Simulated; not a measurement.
# Metal on semiconductor: SiC/GaN/ZrB2, part 2 of 5

Wanted: barrier heights, local density of states and T(E) for SiC/GaN/ZrB2. The semiconductor is SiC zinc blende(111), undoped, with its far face capped by hydrogen, and the metal is ZrB2 AlB2(0001), with GaN zinc blende(111) between them (whole bilayers). After relaxation the nearest pair at the metal is Zr–Ga at 3.13 Å, at a slant. The common net has a side of 3.097 Å, which strains the semiconductor by +0.0 %, the layer between by -3.7 % and the metal by -2.6 %, against typed lattice constants near PBE's. The first steps treat the bulk crystals alone.

PBE DFT, plane waves, PAW files (the session's first sound run).

So far. Step 2 (The strained electrode, 6 atoms, electrode SiC zinc …): Little changed from the start: no atom moved by 0.005 Å and no cell edge by 0.1 %.

### 4. Relaxation

System of this step: SiC/GaN/ZrB2. The cell holds 20 atoms: 3 C, 3 Si, 3 N, 3 Ga, 3 Zr, 4 B and 1 H. Its edges and angles: a = 3.097 Å, b = 3.097 Å, c = 39.289 Å, α = 90.0°, β = 90.0°, γ = 120.0°. Vacuum lies along c.

The bonds at the contact set its dipole, and with it the barrier heights, so the interface is relaxed first in a short slab. The dipole correction removes the field between the unlike outer faces.

Input file input.yaml:

```yaml
crystal:
  lattice:
    - [3.097, 0.0, 0.0]
    - [-1.5485, 2.6820806755, 0.0]
    - [0.0, 0.0, 39.2888199871]
  atoms:
    - { symbol: C, position: [0.0, 0.0, 0.2036202666] }
    - { symbol: Si, position: [0.33333333, 0.66666667, 0.2197117856] }
    - { symbol: C, position: [0.33333333, 0.66666667, 0.2679863424] }
    - { symbol: Si, position: [0.66666667, 0.33333333, 0.2840778614] }
    - { symbol: C, position: [0.66666667, 0.33333333, 0.3323524183] }
    - { symbol: Si, position: [0.0, 0.0, 0.3484439372] }
    - { symbol: "N", position: [0.0, 0.0, 0.3960401745] }
    - { symbol: Ga, position: [0.33333333, 0.66666667, 0.4131934092] }
    - { symbol: "N", position: [0.33333333, 0.66666667, 0.4646531132] }
    - { symbol: Ga, position: [0.66666667, 0.33333333, 0.4818063478] }
    - { symbol: "N", position: [0.66666667, 0.33333333, 0.5332660518] }
    - { symbol: Ga, position: [0.0, 0.0, 0.5504192864] }
    - { symbol: Zr, position: [0.33333333, 0.66666667, 0.612365041] }
    - { symbol: B, position: [0.66666667, 0.33333333, 0.6583687141] }
    - { symbol: B, position: [0.0, 0.0, 0.6583687141] }
    - { symbol: Zr, position: [0.33333333, 0.66666667, 0.7043723872] }
    - { symbol: B, position: [0.66666667, 0.33333333, 0.7503760603] }
    - { symbol: B, position: [0.0, 0.0, 0.7503760603] }
    - { symbol: Zr, position: [0.33333333, 0.66666667, 0.7963797334] }
    - { symbol: H, position: [0.0, 0.0, 0.1756224799] }
kpoints:
  mp_grid: { grid: [8, 8, 1] }
scf:
  occupations: { method: fermi_dirac, width: 0.1 }
  max_iter: 150
hamiltonian:
  xc: pbe
efield:
  axis: 3
  dipole_correction: true
relax:
  f_tol: 0.04
  max_steps: 60
output:
  forces: true
```

Started as:

```console
dft run input.yaml --threads 4 --pin off --max-ram 16384MiB --backend cpu --events-out ev --progress --plain --runs-dir out
```

Numbers of over 12 decimals in the logs are rounded to 6 here.

Output:

```text
[...]
Crystal: 20 atoms, lattice volume = 326.349 Å³
Basis set: ecut = 420 eV, 6311 PW (Γ), exchange–correlation on 48×48×540 points (8 copies of the dense FFT grid, shifted against one another)
Bands: 84, of which v1, the nominal top of the filled ones, is band 64 counted from 1 (63 counted from 0)
Symmetry: 6 space group operations
[...]
k-points: 10 of 64 (time reversal used)
[...]
SCF iter   1: F=—  HF=-28361.044126 eV  |F-HF|=—  |Δ(HF+E_count)|=         —  Δρ=7.39e-3  dr2=1.16e1  ethr=1.77e-3  p=-0.092 e·Å  D=-5.09e-2 V/Å  ΔV_dip=2.00 eV  dr2_dipole=6.43e0  V_vac-E_F(+/−)=5.46/3.49 eV  ⟨swp⟩=10.3  Hψ=4708  notcnv=0  defer=23
efield: sawtooth ramp at fractional position 0.9360 (placed from the atoms, in the widest stretch of the axis that holds none; the zero of the levels goes with the place), width 0.1000; the density the first Hamiltonian is built on has a dipole p = -0.092 e·Å; the dipole correction subtracts the counter field D = -5.09e-2 V/Å, which shifts the + side's vacuum level by +2.00 eV against the − side's; the planar-averaged density in the ramp window peaks in size at 4.9e-4 e/Å³
[...]
SCF iter   2: F=—  HF=-28414.190428 eV  |F-HF|=—  |Δ(HF+E_count)|=    5.31e1  Δρ=1.36e-1  dr2=1.36e4  ethr=1.77e-3  p=-0.499 e·Å  D=-2.77e-1 V/Å  ΔV_dip=10.88 eV  dr2_dipole=1.62e4  V_vac-E_F(+/−)=7.93/-2.94 eV  ⟨swp⟩=17.9  Hψ=6035  notcnv=0  defer=82  recentre
[...]
SCF iter  19: F=-28360.565200 eV  HF=-28360.565232 eV  |F-HF|=3.23e-5  |Δ(HF+E_count)|=   1.48e-7  Δρ=1.07e-5  dr2=1.39e-5  ethr=3.15e-8  p=-0.109 e·Å  D=-6.04e-2 V/Å  ΔV_dip=2.37 eV  dr2_dipole=1.87e-5  V_vac-E_F(+/−)=4.49/2.12 eV  ⟨swp⟩=4.0  Hψ=2146  notcnv=0
WARN: efield: at this solve's end the planar-averaged density reaches 1.12e-4 e/Å³ inside the ramp window [0.9105, 0.0615] (bound 1e-5 e/Å³), and -1.09e-5 e/Å³ on another of its planes; the window's nearer edge stands 4.49 Å from this solve's nearest atom along the axis. Its work functions, free energy, forces, stress, dipole, levels and responses can be off, and this figure does not tell by how much. The cell may have no vacuum along `efield.axis`. A short vacuum, a low `basis.ecutwfc` or `basis.ecutrho_ratio` and negative occupations (`scf.occupations.method`) can put density there. See the manual's quickstart, § The vacuum guard
SCF 1 converged in 19 iterations: F = -28360.565200 eV  dr2 = 1.39e-5
[...]
relax step   1: F+E_penalty+E_count = -28360.56519976 eV  Δ(F+E_penalty+E_count) = +0.000e0 eV  max|allowed force component| = 2.537e0 eV/Å  Δτ_max = 0.0000 Å  (19 SCF iters, dr2 threshold 4.00e-5 eV, accepted)
[...]
SCF iter   1: F=—  HF=-28361.068942 eV  |F-HF|=—  |Δ(HF+E_count)|=         —  Δρ=8.55e-3  dr2=8.77e-1  ethr=7.01e-4  p=-0.109 e·Å  D=-6.04e-2 V/Å  ΔV_dip=2.37 eV  dr2_dipole=5.79e-3  V_vac-E_F(+/−)=4.55/2.18 eV  ⟨swp⟩=1.4  Hψ=3491  notcnv=0  defer=41
efield: sawtooth ramp at fractional position 0.9360 (handed on by an earlier solve), width 0.1000; the density the first Hamiltonian is built on has a dipole p = -0.109 e·Å; the dipole correction subtracts the counter field D = -6.04e-2 V/Å, which shifts the + side's vacuum level by +2.37 eV against the − side's; the planar-averaged density in the ramp window peaks in size at 8.0e-5 e/Å³
[...]
SCF iter   2: F=—  HF=-28361.076827 eV  |F-HF|=—  |Δ(HF+E_count)|=   7.88e-3  Δρ=7.72e-3  dr2=7.80e-1  ethr=6.90e-4  p=-0.142 e·Å  D=-7.87e-2 V/Å  ΔV_dip=3.09 eV  dr2_dipole=2.28e-2  V_vac-E_F(+/−)=4.37/1.27 eV  ⟨swp⟩=4.5  Hψ=2171  notcnv=0  defer=55
[...]
SCF iter   7: F=-28360.932328 eV  HF=-28360.932333 eV  |F-HF|=5.29e-6  |Δ(HF+E_count)|=   1.81e-5  Δρ=6.45e-5  dr2=2.22e-5  ethr=5.45e-8  p=-0.115 e·Å  D=-6.35e-2 V/Å  ΔV_dip=2.49 eV  dr2_dipole=1.78e-8  V_vac-E_F(+/−)=4.46/1.96 eV  ⟨swp⟩=4.4  Hψ=2622  notcnv=0
[...]
SCF 2 converged in 7 iterations: F = -28360.932328 eV  dr2 = 2.22e-5
relax step   2: F+E_penalty+E_count = -28360.93232777 eV  Δ(F+E_penalty+E_count) = -3.671e-1 eV  max|allowed force component| = 1.332e0 eV/Å  Δτ_max = 0.1947 Å  (7 SCF iters, dr2 threshold 1.00e-4 eV, accepted)
SCF iter   1: F=—  HF=-28361.109571 eV  |F-HF|=—  |Δ(HF+E_count)|=         —  Δρ=3.56e-3  dr2=3.08e-1  ethr=9.41e-4  p=-0.115 e·Å  D=-6.35e-2 V/Å  ΔV_dip=2.49 eV  dr2_dipole=1.11e-1  V_vac-E_F(+/−)=4.47/1.98 eV  ⟨swp⟩=3.8  Hψ=1787  notcnv=0  defer=68
[...]
SCF iter   6: F=-28361.089383 eV  HF=-28361.089387 eV  |F-HF|=3.57e-6  |Δ(HF+E_count)|=   1.14e-6  Δρ=2.83e-5  dr2=5.89e-6  ethr=4.87e-8  p=-0.114 e·Å  D=-6.35e-2 V/Å  ΔV_dip=2.49 eV  dr2_dipole=8.80e-8  V_vac-E_F(+/−)=4.47/1.98 eV  ⟨swp⟩=4.7  Hψ=2630  notcnv=0
[...]
SCF 3 converged in 6 iterations: F = -28361.089383 eV  dr2 = 5.89e-6
relax step   3: F+E_penalty+E_count = -28361.08938327 eV  Δ(F+E_penalty+E_count) = -1.571e-1 eV  max|allowed force component| = 8.465e-1 eV/Å  Δτ_max = 0.0547 Å  (6 SCF iters, dr2 threshold 1.00e-4 eV, accepted)
[...]
relax step   4: F+E_penalty+E_count = -28361.13256040 eV  Δ(F+E_penalty+E_count) = -4.318e-2 eV  max|allowed force component| = 2.452e-1 eV/Å  Δτ_max = 0.0948 Å  (6 SCF iters, dr2 threshold 1.00e-4 eV, accepted)
[...]
relax step   5: F+E_penalty+E_count = -28361.13577322 eV  Δ(F+E_penalty+E_count) = -3.213e-3 eV  max|allowed force component| = 8.930e-2 eV/Å  Δτ_max = 0.0251 Å  (6 SCF iters, dr2 threshold 5.04e-6 eV, accepted)
SCF iter   1: F=—  HF=-28361.136291 eV  |F-HF|=—  |Δ(HF+E_count)|=         —  Δρ=4.45e-4  dr2=5.28e-3  ethr=3.30e-5  p=-0.112 e·Å  D=-6.21e-2 V/Å  ΔV_dip=2.44 eV  dr2_dipole=9.73e-4  V_vac-E_F(+/−)=4.47/2.04 eV  ⟨swp⟩=2.1  Hψ=1248  notcnv=0  defer=65
[...]
SCF iter   6: F=-28361.136138 eV  HF=-28361.136138 eV  |F-HF|=2.17e-8  |Δ(HF+E_count)|=   5.73e-8  Δρ=3.73e-6  dr2=5.55e-8  ethr=7.87e-11  p=-0.111 e·Å  D=-6.18e-2 V/Å  ΔV_dip=2.43 eV  dr2_dipole=3.49e-9  V_vac-E_F(+/−)=4.48/2.05 eV  ⟨swp⟩=5.3  Hψ=3255  notcnv=0
[...]
SCF 6 converged in 6 iterations: F = -28361.136138 eV  dr2 = 5.55e-8
relax step   6: F+E_penalty+E_count = -28361.13613810 eV  Δ(F+E_penalty+E_count) = -3.649e-4 eV  max|allowed force component| = 3.053e-2 eV/Å  Δτ_max = 0.0080 Å  (6 SCF iters, accepted)
SCF converged after 6 iterations
Free energy (F): -28361.136138 eV
[...]
Internal energy: -28361.041214 eV  (E = F + TS)
E sigma→0 (E₀):  -28361.088676 eV
Entropy (-TS):   -0.094924 eV (-4.746 meV/atom)
Fermi energy:    7.534159 eV
Dipole field:    D = -0.061740 V/Å  (p = -0.111349 e·Å, saw-weighted, corrected)
Work function:   Φ+ = 4.4760 eV (in doubt: plateau slope 1.2e-2 eV/Å)   Φ− = 2.0522 eV
Levels:          The Fermi level and band energies are counted from a zero that moves with the ramp; work functions are not
Vacuum region:   at the solve's end the planar-averaged density reaches 1.08e-4 e/Å³ inside the ramp window [0.9105, 0.0615] (bound 1e-5 e/Å³)
[...]
--- Forces (eV/Å), atoms counted from 1 ---
  atom   1  C     -0.00000000     0.00000000     0.00269675
  atom   2  Si     0.00000000    -0.00000000    -0.00284876
  atom   3  C     -0.00000000     0.00000000     0.00597629
  atom   4  Si     0.00000000    -0.00000000    -0.00680412
  atom   5  C     -0.00000000     0.00000000     0.00721795
  atom   6  Si     0.00000000    -0.00000000    -0.02605012
  atom   7  N     -0.00000000     0.00000000     0.01549454
  atom   8  Ga     0.00000000    -0.00000000     0.00767097
  atom   9  N     -0.00000000     0.00000000    -0.01377357
  atom  10  Ga     0.00000000    -0.00000000     0.02186580
  atom  11  N      0.00000000    -0.00000000    -0.03052204
  atom  12  Ga     0.00000000    -0.00000000     0.02319468
  atom  13  Zr    -0.00000000     0.00000000     0.00004554
  atom  14  B     -0.00000000     0.00000000    -0.00265109
  atom  15  B      0.00000000    -0.00000000    -0.00020927
  atom  16  Zr     0.00000000    -0.00000000     0.00182711
  atom  17  B     -0.00000000     0.00000000    -0.00061438
  atom  18  B      0.00000000    -0.00000000    -0.00076433
  atom  19  Zr     0.00000000    -0.00000000     0.00045208
  atom  20  H      0.00000000    -0.00000000    -0.00205657
  max |Σ_I F_I| component: 1.47e-4 eV/Å
--- Relaxed structure (6 steps of the walk, 6 accepted, 0 SCFs on fresh bases) ---
  F+E_penalty+E_count = -28361.13613810 eV   max|allowed force component| = 3.053e-2 eV/Å
  atoms:
    - { symbol: C, position: [1.2952601957406738e-17, -1.582067777313816e-17, 0.204149] }
    - { symbol: Si, position: [0.333333, 0.666667, 0.219286] }
    - { symbol: C, position: [0.333333, 0.666667, 0.267572] }
    - { symbol: Si, position: [0.666667, 0.333333, 0.283472] }
    - { symbol: C, position: [0.666667, 0.333333, 0.332004] }
    - { symbol: Si, position: [1.2952601957406747e-17, -1.582067777313816e-17, 0.347419] }
    - { symbol: N, position: [1.2952601957406746e-17, -1.5820677773138163e-17, 0.392672] }
    - { symbol: Ga, position: [0.333333, 0.666667, 0.412827] }
    - { symbol: N, position: [0.333333, 0.666667, 0.461023] }
    - { symbol: Ga, position: [0.666667, 0.333333, 0.480992] }
    - { symbol: N, position: [0.666667, 0.333333, 0.529374] }
    - { symbol: Ga, position: [1.2952601957406746e-17, -1.5820677773138163e-17, 0.550866] }
    - { symbol: Zr, position: [0.333333, 0.666667, 0.616276] }
    - { symbol: B, position: [0.666667, 0.333333, 0.660549] }
    - { symbol: B, position: [1.2952601957406746e-17, -1.582067777313817e-17, 0.660592] }
    - { symbol: Zr, position: [0.333333, 0.666667, 0.706326] }
    - { symbol: B, position: [0.666667, 0.333333, 0.752149] }
    - { symbol: B, position: [1.2952601957406753e-17, -1.5820677773138172e-17, 0.752130] }
    - { symbol: Zr, position: [0.333333, 0.666667, 0.796123] }
    - { symbol: H, position: [1.2952601957406744e-17, -1.582067777313816e-17, 0.176000] }
```

The job ended after 51 s (4 threads of Arm Neoverse V1, shared host; peak memory 1 GiB; 3.3 min of CPU time).

This run has no spin polarisation although its electron count is odd.

Step by step:

| step | energy less that of the first step (eV) | largest force component (eV/Å) |
| --- | --- | --- |
| 1 | 0.0000 | 2.5367 |
| 2 | -0.3671 | 1.3324 |
| 3 | -0.5242 | 0.8465 |
| 4 | -0.5674 | 0.2452 |
| 5 | -0.5706 | 0.0893 |
| 6 | -0.5709 | 0.0305 |

Forces are held to the 6 operations that the run works with; a distortion that breaks them can't arise in this run.

The atoms that moved most (Å):

| atom | dx | dy | dz | length |
| --- | --- | --- | --- | --- |
| Zr13 | 0.000 | 0.000 | 0.154 | 0.154 |
| N11 | 0.000 | 0.000 | -0.153 | 0.153 |
| N9 | 0.000 | 0.000 | -0.143 | 0.143 |
| N7 | 0.000 | 0.000 | -0.132 | 0.132 |
| B15 | 0.000 | 0.000 | 0.087 | 0.087 |
| B14 | 0.000 | 0.000 | 0.086 | 0.086 |
| Zr16 | 0.000 | 0.000 | 0.077 | 0.077 |
| B17 | 0.000 | 0.000 | 0.070 | 0.070 |

This step gave:

```yaml
free_energy: -28361.1361 eV
fermi_energy: 7.534 eV
```

The largest force component on a free atom ends at 0.031 eV/Å. At one or more of this run's solves the program warned of density in the dipole ramp over its bound, where dipole, forces and levels can be off.

(Continued in part 3 of 5.)

[Logs are printed without paths, hosts, clocks, repeated set-up lines and the standing remarks that a program may print on its own settings, such as how far it seeks lower states.]

[Hosts, paths, dates, database ids (printed as entryN), source tags and the programs' standing remarks are cut or masked in the printed files.]
